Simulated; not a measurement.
# Photoemission of OH on a BN sheet in every 6 sites, part 2 of 3

What would XPS and angle-resolved spectra of OH on a BN sheet in every 6 sites look like?

DFT, PBEsol, plane-wave PAW, default files, scalar-relativistic (the session's first sound run).

So far, work function, upper face (eV): step 3 (relaxation) 6.42.

## Step 4: Bands, DOS and potential (continued)

The DOS has structure finer than the step of the table below, so its rows give means over 2 eV, whole bins alone (the curve runs from -21.0 to 8.78 eV). Peaks (eV: height): total -4.3: 4.41, -2.5: 3.89, 7.0: 3.82, 8.0: 5.04; N 2p -4.3: 2.52, -2.7: 1.97, -0.5: 2.09, 0.2: 1.61; O 2p -6.5: 0.822, -2.1: 1.13, -1.1: 1.61, -0.6: 1.59; B 2p -14.6: 1.03, -4.3: 1.21, 5.7: 1.33, 8.0: 1.34; B 2s -18.9: 0.338, -16.9: 0.359, -8.3: 0.396, -7.0: 0.259.

The DOS by E, zero at the Fermi level; means over each step; 7 of 8 lines; values in states/eV/cell:

```
E (eV)   total     N 2p     O 2p     B 2p     B 2s     N 2s     H 1s
   -20   0.294  0.00389  0.00714   0.0234   0.0301   0.0165   0.0324
   -18   0.886   0.0131   0.0188   0.0818    0.110    0.113   0.0837
   -16    1.51   0.0607  0.00710    0.384    0.230    0.747   0.0110
   -14    1.31   0.0207  0.00418    0.470   0.0511    0.738  0.00174
   -12       0        0        0        0        0        0        0
   -10  0.0302   0.0186  0.00208  0.00248  0.00602   3.0e-4   4.2e-4
    -8    1.89     1.03    0.212    0.263    0.271   0.0507   0.0405
    -6    2.19     1.02    0.413    0.439    0.143   0.0551   0.0815
    -4    2.94     1.62    0.375    0.755   0.0691   0.0288   0.0209
    -2    3.11     1.55    0.918    0.500   0.0202   0.0322   0.0174
     0    1.84     1.13    0.591   0.0819  0.00161  0.00885  0.00333
     2  2.2e-5   1.8e-5   3.9e-6        0        0        0        0
     4   0.208   0.0147  0.00153    0.172  0.00148  0.00105  0.00470
     6    2.38    0.216   0.0585    0.781   0.0415   0.0429    0.265
```

Simulated valence spectra by photon energy, shown to 13 eV, since a deeper line would dwarf them at some energies; the 100 % can be that line's tail at the edge; this run's widths, added to any smearing of the DOS itself: Gaussian 0.6 eV, Lorentzian 0.05 eV plus 0.03 an eV of depth. Intensity against binding energy, zero at the Fermi level; values in % of the maximum within 13 eV:

```
binding energy (eV)  21.2 eV  100 eV  1486.7 eV  8047.8 eV  9251.7 eV
               -1.0     1.11   0.977       1.34       1.48       1.49
               -0.5     3.51    2.88       2.91       2.37       2.34
                0.0     31.9    25.9       20.8       11.2       10.7
                0.5     89.6    83.2       60.8       31.0       29.4
                1.0     97.6    98.4       71.5       40.1       38.5
                1.5     79.6    72.0       63.1       45.9       45.0
                2.0     84.8    74.5       82.4       77.2       77.0
                2.5     95.6    82.1       99.3       99.8       99.8
                3.0     72.8    56.8       76.0       79.9       80.1
                3.5     58.0    41.3       57.3       60.0       60.1
                4.0     72.7    44.9       64.7       66.2       66.2
                4.5     80.6    49.5       73.7       77.2       77.3
                5.0     66.4    41.6       64.1       69.0       69.1
                5.5     48.8    30.9       48.8       53.8       54.0
                6.0     48.1    34.5       48.9       53.0       53.1
                6.5     60.6    50.0       59.4       59.7       59.6
                7.0     54.9    44.4       57.6       60.6       60.6
                7.5     42.2    29.6       49.2       56.6       56.9
                8.0     43.1    26.6       49.7       57.5       57.8
                8.5     38.5    23.1       44.2       50.3       50.4
                9.0     18.9    11.3       23.2       27.2       27.3
                9.5     5.02    3.29       8.33       11.1       11.2
               10.0     1.95    1.53       5.47       8.36       8.50
               10.5     1.18    1.12       5.35       8.73       8.90
               11.0    0.830   0.974       5.96       10.1       10.3
               11.5        -   0.956       7.20       12.5       12.8
               12.0        -    1.04       9.39       16.7       17.0
               12.5        -    1.30       13.6       24.4       25.0
```

Maxima picked by a test of local sharpness, so broad peaks and shoulders can be missing; peaks within 0.45 eV of a curve's cut are left out. Valence peaks, by row:

```
photon energy (eV)  binding energy (eV)  height (% of the maximum within 13 eV)  main shell  its share (%)
              21.2                  8.1                                   43.45        N 2p          63.58
              21.2                  6.6                                   61.32        O 2p          43.67
              21.2                  4.4                                   81.58        N 2p          60.32
              21.2                  2.4                                   96.49        N 2p          44.98
              21.2                  0.8                                     100        O 2p          59.22
               100                 18.9                                   55.94        O 2s          89.28
               100                16.65                                   17.08        N 2s          45.36
               100                 14.7                                    19.2        N 2s          75.22
               100                  6.6                                   50.96        O 2p          74.53
               100                 4.45                                   49.74        O 2p          50.84
               100                 2.35                                   84.39        O 2p          73.28
               100                 0.85                                     100        O 2p          84.74
              1487                 18.9                                   466.7        O 2s          93.34
              1487                16.55                                   200.3        N 2s          68.09
              1487                14.65                                   268.2        N 2s          91.89
              1487                 8.05                                   49.73        B 2s          31.34
              1487                  6.7                                   60.44        O 2p           33.5
              1487                 4.45                                   73.93        O 2s          33.55
              1487                 2.45                                     100        O 2s          38.25
              1487                  0.9                                   71.81        O 2p          63.53
              8048                 18.9                                   790.6        O 2s          93.45
              8048                16.55                                   358.6        N 2s          71.04
              8048                14.65                                   493.9        N 2s          93.24
              8048                 7.95                                   57.63        N 2s          43.54
              8048                 6.85                                   61.16        N 2s          46.16
              8048                  4.5                                   77.33        O 2s           53.9
              8048                  2.5                                     100        O 2s          64.78
              9252                 18.9                                   807.3        O 2s          93.46
              9252                 16.5                                   366.8        N 2s          72.15
              9252                14.65                                   505.8        N 2s          93.29
              9252                 7.95                                   57.89        N 2s           44.4
              9252                 6.85                                   61.15        N 2s           47.3
              9252                  4.5                                   77.43        O 2s          54.98
              9252                  2.5                                     100        O 2s          66.15
```

From the Fermi level. Planar mean, electrostatic potential against z:

```
z (Å)  planar mean, electrostatic potential (eV)
  0.0                                       6.17
  0.5                                       6.04
  1.0                                       5.99
  1.5                                       5.99
  2.0                                       5.99
  2.5                                       5.99
  3.0                                       5.99
  3.5                                       5.99
  4.0                                       5.99
  4.5                                       5.98
  5.0                                       5.93
  5.5                                       5.66
  6.0                                       4.14
  6.5                                      -4.91
  7.0                                      -20.7
  7.5                                      -10.9
  8.0                                       1.60
  8.5                                       3.11
  9.0                                       1.46
  9.5                                       3.83
 10.0                                       6.10
 10.5                                       6.37
 11.0                                       6.41
 11.5                                       6.42
 12.0                                       6.42
 12.5                                       6.42
 13.0                                       6.42
 13.5                                       6.42
 14.0                                       6.42
 14.5                                       6.42
 15.0                                       6.42
 15.5                                       6.42
 16.0                                       6.33
```

The intensity has structure finer than the step of the table below, so its rows give means over 1 eV, whole bins alone (the curve runs from -21.0 to 1.38 eV). Peaks (eV: height): O K -6.6: 45.1, -2.3: 74.2, -0.9: 99.9; O K, E along x -6.5: 48.1, -2.3: 89.6, -1.0: 71.5; O K, E along y -0.9: 196; O K, E along z -6.6: 71.3, -2.3: 77.6; B K -14.6: 72.7, -4.3: 99.8, -2.6: 69.1.

Shapes are the site's partial DOS without matrix elements, which overweights lines from ligand s bands. The intensity by emission energy less the core level's binding energy, zero at the Fermi level; means over each step; 7 of 12 lines; values in % of the unpolarised maximum:

```
emission energy less the core level's binding energy (eV)    O K  O K, E along x  O K, E along y  O K, E along z   B K  B K, E along x  B K, E along y
                                                      -20  0.560           0.989           0.329           0.363  2.80            2.06            2.05
                                                      -19   2.17            4.02            1.25            1.25  11.2            6.72            6.68
                                                      -18  0.973            1.72           0.563           0.634  7.38            6.40            6.39
                                                      -17  0.674           0.998           0.370           0.654  18.8            22.5            22.5
                                                      -16  0.645           0.776           0.340           0.819  36.8            51.0            51.1
                                                      -15  0.732           0.760           0.403            1.03  62.2            90.0            90.4
                                                      -14  0.512           0.557           0.340           0.638  45.6            67.3            67.1
                                                      -13  0.325           0.341           0.202           0.430  7.18            10.5            10.4
                                                      -12  0.388           0.391           0.223           0.549  2.41            3.37            3.36
                                                      -11  0.576           0.557           0.298           0.872  1.67            2.26            2.25
                                                      -10   1.18            1.05           0.496            1.99  2.09            2.83            2.79
                                                       -9   6.32            4.74            1.82            12.4  11.7            16.8            16.7
                                                       -8   15.8            13.2            4.90            29.4  29.5            42.1            42.0
                                                       -7   36.1            36.4            12.4            59.3  36.2            41.8            39.4
                                                       -6   29.2            34.6            12.9            40.2  42.7            44.6            44.3
                                                       -5   26.4            32.5            19.7            26.9  72.3            73.4            76.3
                                                       -4   29.7            33.7            24.5            30.8  82.8            78.4            81.2
                                                       -3   47.6            57.2            39.0            46.6  60.2            49.8            52.5
                                                       -2   67.3            75.5            63.8            62.6  52.9            34.2            31.1
                                                       -1   89.9            66.3             170            33.6  26.4            14.0            12.7
                                                        0   30.6            20.7            55.1            14.3  6.58            1.99            2.19
```

Recipe: projected DOS times atomic cross section and asymmetry factor (unpolarised light, 54.7° from the beam), occupied states only, Fermi edge at 300 K, a Lorentzian width of 0.05 eV growing by 0.03 eV per eV of binding energy, and a resolution of 0.6 eV. Each atom is damped by exp[−depth/(λ cos θ)], θ = 75° from the normal, λ from the universal curve. Curves are cut 10 eV under the photon energy, above any shell that the free atom's threshold puts out of reach, or at the lower edge of the window: 11.2 eV at 21.2 eV, 21.1 eV at 100 eV, 21.1 eV at 1486.7 eV, 21.1 eV at 8047.8 eV and 21.1 eV at 9251.7 eV. Matrix elements of the solid and inelastic losses aren't modelled, nor non-dipole terms, which matter above 3 keV.

Share of each shell in the spectrum's area (%), by photon energy:

```
shell  21.2 eV  100 eV  1486.7 eV  8047.8 eV  9251.7 eV
 H 1s      2.0     0.6        0.1        0.0        0.0
 O 2s      0.0    15.9       41.0       45.0       45.1
 O 2p     37.0    52.5        8.3        1.7        1.5
 B 2s      1.2     2.3        5.1        4.8        4.8
 B 2p      9.3     1.7        0.3        0.1        0.0
 N 2s      0.0     7.8       38.9       47.0       47.3
 N 2p     50.5    19.3        6.4        1.4        1.3
```

Cross sections used, in Mb an electron:

```
shell  21.2 eV  100 eV  1486.7 eV  8047.8 eV  9251.7 eV
 H 1s      1.9   0.019     3.0e-6     9.6e-9     6.0e-9
 O 2s        -    0.26     9.4e-4     7.3e-6     4.8e-6
 O 2p      2.7    0.29     6.3e-5     9.4e-8     5.3e-8
 B 2s     0.80    0.12     1.4e-4     7.9e-7     5.0e-7
 B 2p      1.6   0.027     2.4e-6     2.6e-9     1.4e-9
 N 2s        -    0.23     5.8e-4     4.1e-6     2.6e-6
 N 2p      3.1    0.17     2.8e-5     3.6e-8     2.1e-8
```

States with weight above 0.08 nearest the zero at K of the zone, within the window kept, -9.1 to 5.0 eV (levels that the program groups as degenerate share a row):

```
E (eV)  weight, total  spin
 -2.42           0.30  down
 -2.12           0.27  down
 -1.33           0.15    up
 -1.10           0.12  down
 -0.83           0.14    up
 -0.53           0.17  down
 -0.20           0.37    up
 -0.09           0.43    up
  0.45           0.41  down
  0.67           0.44  down
```

States with weight above 0.08 nearest the zero at Γ of the zone, within the window kept, -9.1 to 5.0 eV (levels that the program groups as degenerate share a row):

```
E (eV)  weight, total  spin
 -2.42           0.40  down
 -2.12           0.46  down
 -1.33           0.70    up
 -1.10           0.76  down
 -0.83           0.72    up
 -0.53           0.67  down
 -0.20           0.26    up
 -0.09           0.15    up
  0.45           0.18  down
  0.67           0.11  down
```

States with weight above 0.08 nearest the zero at M of the zone, within the window kept, -9.1 to 5.0 eV (levels that the program groups as degenerate share a row):

```
E (eV)  weight, total  spin
 -3.07           0.25    up
 -2.79           0.27  down
 -2.78           0.30    up
 -2.45           0.28  down
 -2.13           0.41    up
 -1.71           0.39  down
 -1.11           0.25    up
 -0.66           0.24  down
 -0.53           0.67    up
  0.18           0.69  down
```

The largest force component on a free atom is 0.017 eV/Å, so the atoms are at rest for these settings too. At the Fermi level the DOS is 1.59 states/eV a cell, and on the broadened curves N 2p holds 74 % of the total there.

## Step 5: Core levels by total-energy differences

This step: DFT, PBEsol, plane-wave PAW, own files, scalar-relativistic.

Core levels are what XPS measures. Each chosen atom gets a core hole in a self-consistent pass of its own.

Input file input.yaml:

```yaml
crystal:
  lattice:
    - [3.768, 2.1754558143, 0.0]
    - [-3.768, 2.1754558143, 0.0]
    - [0.0, 0.0, 16.6039613153]
  atoms:
    - { symbol: H, position: [0.516021808, 0.3209294944, 0.5608907024], spin: 0.3 }
    - { symbol: O_h, position: [0.3115039866, 0.3256389614, 0.5382799878], spin: 0.3 }
    - { symbol: B_h, position: [0.3170079534, 0.3244480823, 0.4490218999], spin: 0.3 }
    - { symbol: B_h, position: [0.6524533151, 0.9916945515, 0.4217716127], spin: 0.3 }
    - { symbol: N_h, position: [0.3178585998, -0.0128194078, 0.4231045539], spin: 0.3 }
    - { symbol: N_h, position: [0.979918972, 0.3244079427, 0.4235928228], spin: 0.3 }
    - { symbol: B, position: [-0.0147526984, 0.6572238667, 0.421784418], spin: 0.3 }
    - { symbol: "N", position: [0.6551117265, 0.6616548227, 0.4230004344], spin: 0.3 }
magnetization:
  spin_polarized: true
kpoints:
  mp_grid: { grid: [12, 12, 1] }
scf:
  occupations: { method: fermi_dirac, width: 0.03 }
  n_extra_bands: 8
hamiltonian:
  xc: pbesol
  pseudopotentials: { kind: paw, source: dft }
output:
  forces: true
  write_potential: true
  volumetric_format: []
  core_levels:
    shells: { B_h: "1s", N_h: "1s", O_h: "1s" }
    counted_from: fermi_level
efield:
  axis: 3
  dipole_correction: true
```

On the command line:

```console
$ dft run input.yaml --threads 4 --pin off --max-ram 6144MiB --backend cpu --events-out ev --progress --plain --runs-dir out
```

Run time: 16 min. Hardware: 4 threads of Arm Neoverse V1, shared host; peak memory 3.3 GiB.

The run ended with an error after its SCF loop had closed; no result of it is taken.

The program's message: “Error: core levels: 3 of 5 not solved. The first is O_h 1 1s: beside the hole the other atoms' moments, 0.45 μ_B in the run without it, are gone or turned over by 0.46, a larger change than a hole cau …”

(Continued in part 3 of 3.)

[Logs are printed without paths, hosts, clocks, repeated set-up lines and the standing remarks that a program may print on its own settings, such as how far it seeks lower states.]

[Hosts, paths, dates, database ids (printed as entryN), source tags and the programs' standing remarks are cut or masked in the printed files.]

[Maps of the electrostatic potential energy from the program leave out the sawtooth potential of an applied field or a dipole correction, so their vacuum need not be flat; work functions include it.]
